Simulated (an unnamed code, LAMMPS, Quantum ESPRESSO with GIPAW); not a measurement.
# 17O and 177Hf NMR of a model of amorphous hafnia, part 3 of 3

LAMMPS, the unnamed code and Quantum ESPRESSO with GIPAW; PBE.

So far. Step 3 (Field gradients): The largest coupling is 3268.0 MHz, on Hf6 (Hf[6]).

### 5. GIPAW: job nmr

Level of this step: DFT, PBE, plane-wave PAW (pslibrary 1.0.0 recipes), scalar-relativistic, GIPAW shieldings (Quantum ESPRESSO with GIPAW).

A weak, long-wave magnetic field induces currents, and the field that they make at each nucleus is its shielding.

nmr.in reads:

```
&inputgipaw
  job = 'nmr'
  prefix = 'x'
  tmp_dir = './tmp/'
  restart_mode = 'from_scratch'
  verbosity = 'low'
  q_gipaw = 0.01
  spline_ps = .true.
  conv_threshold = 1.0d-12
  use_nmr_macroscopic_shape = .false.
  pawproj(1) = .true.
  pawproj(2) = .true.
/
```

Run with:

```
$ mpirun -np 4 gipaw.x -in nmr.in > nmr.out
```

The program printed:

```text
[banner, memory and clock lines left out]
[a note of our patched build left out]

     Parallelizing q-star over 1 images

     IMPORTANT: XC functional enforced from input :
     Exchange-correlation= PBE
                           (   1   4   3   4   0   0   0)
     Any further DFT definition will be discarded
     Please, verify this is what you really want

[...]
projs nearly linearly dependent: l=0  n1,n2= 1, 2  s=  0.99147778
[...]
alpha_pv=    122.0609 eV

     spline_ps is .false., expect some extrapolation errors

     q-space interpolation up to    60.00 Rydberg

     GIPAW job: nmr
     NMR macroscopic correction: no
[...]
Computing the magnetic susceptibility     isolve=0    ethr=  0.1000E-11
     Starting from scratch
     k-point #    1 of     4      pool #  1
[...]
End of magnetic susceptibility calculation

     f-sum rule (1st term):
          -250.8379         -0.0071         -0.0047
            -0.0101       -250.9867         -0.0002
            -0.0010          0.0002       -250.9535

     f-sum rule (2nd term):
            -4.5472          0.0001          0.0035
             0.0000         -4.5361         -0.0013
             0.0031         -0.0018         -4.5604

     f-sum rule (should be  -255.5570):
          -255.3851         -0.0069         -0.0012
            -0.0101       -255.5228         -0.0015
             0.0022         -0.0016       -255.5139

[... susceptibilities left out ...]
     Contributions to the NMR chemical shifts: -------------------------------

     Macroscopic shape contribution in ppm:                    0.00
             0.0000          0.0000          0.0000
             0.0000          0.0000          0.0000
             0.0000          0.0000          0.0000

     Core contribution in ppm:

     Atom  1  Hf  pos: (  0.137525 -0.048144  1.349099)  core sigma:        8993.60
     Atom  2  Hf  pos: (  0.789075  0.537982  0.037347)  core sigma:        8993.60
     Atom  3  Hf  pos: (  0.861803  0.405072  0.831822)  core sigma:        8993.60
     Atom  4  Hf  pos: (  0.169697  0.922462  0.960094)  core sigma:        8993.60
     Atom  5  Hf  pos: (  0.638724  1.323073  0.998122)  core sigma:        8993.60
[...]
Atom 10  Hf  pos: (  0.208651  0.992396  0.181327)  core sigma:        8993.60
     Atom 11  O   pos: (  0.410029  0.103998  1.164704)  core sigma:         271.07
     Atom 12  O   pos: (  0.485841  1.043380  0.840654)  core sigma:         271.07
     Atom 13  O   pos: (  0.443800  0.674521  0.106408)  core sigma:         271.07
     Atom 14  O   pos: (  0.743307  1.300976  1.344529)  core sigma:         271.07
     Atom 15  O   pos: (  0.887844  0.780977  0.784966)  core sigma:         271.07
[...]
Atom 30  O   pos: (  0.641765  0.519525  1.121016)  core sigma:         271.07

     Bare contribution in ppm:

     Atom  1  Hf  pos: (  0.137525 -0.048144  1.349099)  bare sigma:          18.33
[...]
Atom  2  Hf  pos: (  0.789075  0.537982  0.037347)  bare sigma:          17.25
[...]
Atom  3  Hf  pos: (  0.861803  0.405072  0.831822)  bare sigma:          25.26
[...]
Atom  4  Hf  pos: (  0.169697  0.922462  0.960094)  bare sigma:          20.18
[...]
Atom  5  Hf  pos: (  0.638724  1.323073  0.998122)  bare sigma:          24.79
[...]
Atom 10  Hf  pos: (  0.208651  0.992396  0.181327)  bare sigma:          23.64
[...]
Atom 11  O   pos: (  0.410029  0.103998  1.164704)  bare sigma:         -32.69
[...]
Atom 12  O   pos: (  0.485841  1.043380  0.840654)  bare sigma:         -42.64
[...]
Atom 13  O   pos: (  0.443800  0.674521  0.106408)  bare sigma:         -21.80
[...]
Atom  6  Hf  pos: (  0.639358  0.865787  0.555493)  Total sigma:        4628.69
[...]
Hf      6    anisotropy:    485.17    eta:    0.4749
[...]
Atom  7  Hf  pos: (  0.309145  0.438154  1.197253)  Total sigma:        4718.74
[...]
Hf      7    anisotropy:    668.46    eta:    0.5879
[...]
Atom  8  Hf  pos: (  0.318970  0.464369  0.401290)  Total sigma:        4624.69
[...]
Hf      8    anisotropy:   1106.81    eta:    0.5390
[...]
Atom  9  Hf  pos: (  0.734223  1.434770  0.317874)  Total sigma:        4744.39
[...]
Hf      9    anisotropy:   -749.59    eta:    0.6874
[...]
Atom 10  Hf  pos: (  0.208651  0.992396  0.181327)  Total sigma:        4978.90
[...]
Hf     10    anisotropy:    528.66    eta:    0.3093
[...]
Atom 11  O   pos: (  0.410029  0.103998  1.164704)  Total sigma:         -99.52
[...]
O      11    anisotropy:    121.68    eta:    0.2168
[...]
Atom 12  O   pos: (  0.485841  1.043380  0.840654)  Total sigma:        -132.80
[...]
O      12    anisotropy:   -163.01    eta:    0.8864
[...]
Atom 13  O   pos: (  0.443800  0.674521  0.106408)  Total sigma:         -59.80
[...]
O      13    anisotropy:    -78.09    eta:    0.9216
[...]
Atom 14  O   pos: (  0.743307  1.300976  1.344529)  Total sigma:        -186.40
[...]
O      14    anisotropy:   -118.29    eta:    0.2962
[...]
Atom 15  O   pos: (  0.887844  0.780977  0.784966)  Total sigma:        -150.50
[...]
O      15    anisotropy:    182.63    eta:    0.9146
[...]
Atom 16  O   pos: (  0.113033  0.371125  0.103806)  Total sigma:         -20.18
[...]
O      16    anisotropy:   -116.55    eta:    0.7096
[...]
Atom 17  O   pos: (  0.209504  0.565849  0.891643)  Total sigma:        -151.42
[...]
O      17    anisotropy:    127.81    eta:    0.8233
[...]
Atom 18  O   pos: ( -0.024445  1.220188  0.971337)  Total sigma:        -132.36
[...]
O      18    anisotropy:    161.83    eta:    0.7985
[...]
Atom 19  O   pos: (  0.659718  1.486396  0.682131)  Total sigma:        -135.03
[...]
O      19    anisotropy:   -231.97    eta:    0.7174
[...]
Atom 20  O   pos: (  0.047721  1.309127  0.225887)  Total sigma:        -147.46
[...]
O      20    anisotropy:    208.38    eta:    0.4168
[...]
Atom 21  O   pos: (  0.284172  0.807486  0.485239)  Total sigma:        -160.95
[...]
O      21    anisotropy:    135.53    eta:    0.6467
[...]
Atom 22  O   pos: (  0.879272  0.783715  0.284031)  Total sigma:        -153.76
[...]
O      22    anisotropy:    158.40    eta:    0.2569
[...]
Atom 23  O   pos: (  1.033843  0.265868  0.548473)  Total sigma:        -149.13
[...]
O      23    anisotropy:    198.59    eta:    0.9627
[...]
Atom 24  O   pos: (  0.078524  0.726702  1.278019)  Total sigma:         -56.04
[...]
O      24    anisotropy:   -177.68    eta:    0.5054
[...]
Atom 25  O   pos: (  0.304376  1.090687  1.264956)  Total sigma:        -133.50
[...]
O      25    anisotropy:    123.06    eta:    0.4203
[...]
Atom 26  O   pos: (  0.603170  0.284130  0.249649)  Total sigma:        -156.08
[...]
O      26    anisotropy:    139.05    eta:    0.5008
[...]
Atom 27  O   pos: (  0.945300  0.212395  1.136633)  Total sigma:         -10.42
[...]
O      27    anisotropy:     92.92    eta:    0.9161
[...]
Atom 28  O   pos: (  0.536362  1.146734  0.340398)  Total sigma:        -146.03
[...]
O      28    anisotropy:    244.82    eta:    0.4637
[...]
Atom 29  O   pos: (  0.590644  0.519452  0.619602)  Total sigma:        -171.80
[...]
O      29    anisotropy:    127.32    eta:    0.5012
[...]
Atom 30  O   pos: (  0.641765  0.519525  1.121016)  Total sigma:        -180.57
[...]
O      30    anisotropy:    193.94    eta:    0.5453
[...]
```

This build of gipaw.x prints that it isn't audited and that its numbers are no references by themselves.

The f-sum rule, a check on cutoff and mesh, is missed by at most 0.17 electrons on its diagonal, or 0.006 an atom.

### 6. Sites, surroundings and shifts

A spectrum shows classes of sites and no single atoms, so each atom is labelled by its neighbours.

The shieldings hold no macroscopic shape term. Neighbours count within bond cut-offs, each next neighbour once, also across a shared edge; Qn counts bridges to any network cation, and angles are those at anions between two network cations; modifiers count anions within a fixed reach (Li 2.6, Na and Ca 3.0, Sr 3.2, Ba 3.4, K 3.45 Å to O), and bonds to H stay out of an anion's mean; (×n) marks like atoms. Qn is a tetrahedron with n bridging anions; a number in brackets is a coordination number. C_Q is for 17O and 177Hf.

```tsv
atom	surroundings	further	mean bond (Å)	σ_iso (ppm)	span (ppm)	C_Q (MHz)	η_Q
Hf1	Hf[7]	next 9 Hf (an anion bridges three) (a shared edge)	2.164	4743	973	-2497.6	0.50
Hf2	Hf[7]	next 12 Hf (an anion bridges three) (a shared edge)	2.208	4893	993	1196.0	0.52
Hf3	Hf[7]	next 10 Hf (an anion bridges three) (a shared edge)	2.161	4980	850	693.7	0.91
Hf4	Hf[6]	next 9 Hf (an anion bridges three) (a shared edge)	2.116	4774	983	2598.5	0.91
Hf5	Hf[6]	next 11 Hf (an anion bridges three) (a shared edge)	2.136	4955	569	2128.7	0.52
Hf6	Hf[6]	next 9 Hf (an anion bridges three) (a shared edge)	2.109	4629	562	-3268.0	0.69
Hf7	Hf[7]	next 10 Hf (an anion bridges three) (a shared edge)	2.152	4719	799	1138.5	0.24
Hf8	Hf[6]	next 10 Hf (an anion bridges three) (a shared edge)	2.110	4625	1306	-2649.2	0.90
Hf9	Hf[6]	next 10 Hf (an anion bridges three) (a shared edge)	2.141	4744	921	-1220.3	0.41
Hf10	Hf[7]	next 10 Hf (an anion bridges three) (a shared edge)	2.196	4979	583	-2030.2	0.08
O11	O on 3 (HfHfHf)	-	2.069	-99.5	130.5	-1.35	0.50
O12	O on 3 (HfHfHf)	-	2.096	-132.8	211.2	2.01	0.41
O13	O on 4 (HfHfHfHf)	-	2.235	-59.8	102.1	-1.18	0.42
O14	O on 3 (HfHfHf)	-	2.105	-186.4	130.0	-2.17	0.98
O15	O on 3 (HfHfHf)	-	2.087	-150.5	238.3	1.88	0.24
O16	O on 4 (HfHfHfHf)	-	2.220	-20.2	144.1	-1.77	0.58
O17	O on 3 (HfHfHf)	-	2.094	-151.4	162.9	-1.46	0.50
O18	O on 3 (HfHfHf)	-	2.095	-132.4	204.9	1.28	0.88
O19	O on 3 (HfHfHf)	-	2.154	-135.0	287.4	2.07	0.47
O20	O on 3 (HfHfHf)	-	2.130	-147.5	237.3	2.14	0.30
O21	O on 3 (HfHfHf)	-	2.099	-161.0	164.8	1.42	0.26
O22	O on 3 (HfHfHf)	-	2.141	-153.8	172.0	2.46	0.12
O23	O on 3 (HfHfHf)	-	2.122	-149.1	262.3	1.29	0.20
O24	O on 4 (HfHfHfHf)	-	2.212	-56.0	207.6	-1.42	0.00
O25	O on 3 (HfHfHf)	-	2.124	-133.5	140.3	-0.88	0.89
O26	O on 3 (HfHfHf)	-	2.136	-156.1	162.3	2.78	0.40
O27	O on 5 (HfHfHfHfHf)	-	2.361	-10.4	121.3	-1.48	0.90
O28	O on 3 (HfHfHf)	-	2.155	-146.0	282.7	2.65	0.77
O29	O on 3 (HfHfHf)	-	2.072	-171.8	148.6	-2.18	0.92
O30	O on 3 (HfHfHf)	-	2.107	-180.6	229.2	1.43	0.21
```

Gathered by surroundings (P_Q = |C_Q| (1 + η²/3)^½):

```tsv
nucleus	surroundings	atoms	scale	mean (ppm)	range (ppm)	mean P_Q (MHz)
17O	O on 3 (HfHfHf)	16	σ_iso	-149.2	-186.4 to -99.5	1.94
17O	O on 4 (HfHfHfHf)	3	σ_iso	-45.3	-59.8 to -20.2	1.50
17O	O on 5 (HfHfHfHfHf)	1	σ_iso	-10.4	-	1.67
177Hf	Hf[6]	5	σ_iso	4745	4625 to 4955	2583.44
177Hf	Hf[7]	5	σ_iso	4863	4719 to 4980	1562.68
```

### 7. Summary of results

| Item | Value |
| --- | --- |
| non-bridging anions per network cation | 0.00 |
| 17O, O on 3 (HfHfHf) | 16 atoms, mean σ_iso -149.2 ppm, mean P_Q 1.94 MHz |
| 17O, O on 4 (HfHfHfHf) | 3 atoms, mean σ_iso -45.3 ppm, mean P_Q 1.50 MHz |
| 17O, O on 5 (HfHfHfHfHf) | 1 atom, mean σ_iso -10.4 ppm, mean P_Q 1.67 MHz |
| 177Hf, Hf with 6 neighbours | 5 atoms, mean σ_iso 4745 ppm, mean P_Q 2583.44 MHz |
| 177Hf, Hf with 7 neighbours | 5 atoms, mean σ_iso 4863 ppm, mean P_Q 1562.68 MHz |

The 30 atoms fall into 5 classes of surroundings; 17O covers σ_iso -186.4 to -10.4 ppm over O on 3 (HfHfHf), O on 4 (HfHfHfHf) and O on 5 (HfHfHfHfHf). The cell grew by 1.8 % in volume. A cell this small, quenched at 50 K/ps, samples local units but gives no reliable shares of them. The swapped cations sit on sites inherited from the quenched model, so the network has not adjusted to them beyond a local relaxation. In tests on four oxide crystals this set-up gave field gradients 4 to 9 % above those of a second PAW code at oxygen, and 6 % below at Al in corundum. Spin-orbit coupling is missing, which matters for the heavy atoms and their light neighbours. Semilocal functionals place the empty d states of Hf too low, which deshields neighbouring O and F too much. The k mesh (2×2×2, shifted) is coarse and was not converged for this cell.

[Banner, clock, file and message-heading lines were taken out of the pw.x and gipaw.x logs.]

[Logs are printed without paths, hosts, clocks, repeated set-up lines and the standing remarks that a program may print on its own settings, such as how far it seeks lower states.]

[Hosts, paths, dates, database ids (printed as entryN), source tags and the programs' standing remarks are cut or masked in the printed files.]

[Where a shifted k mesh is named, it is that of the shielding runs; field gradients and relaxations by the unnamed code can have run on the unshifted mesh.]

[This study's Quantum ESPRESSO runs used a patched development version (8.0dev).]
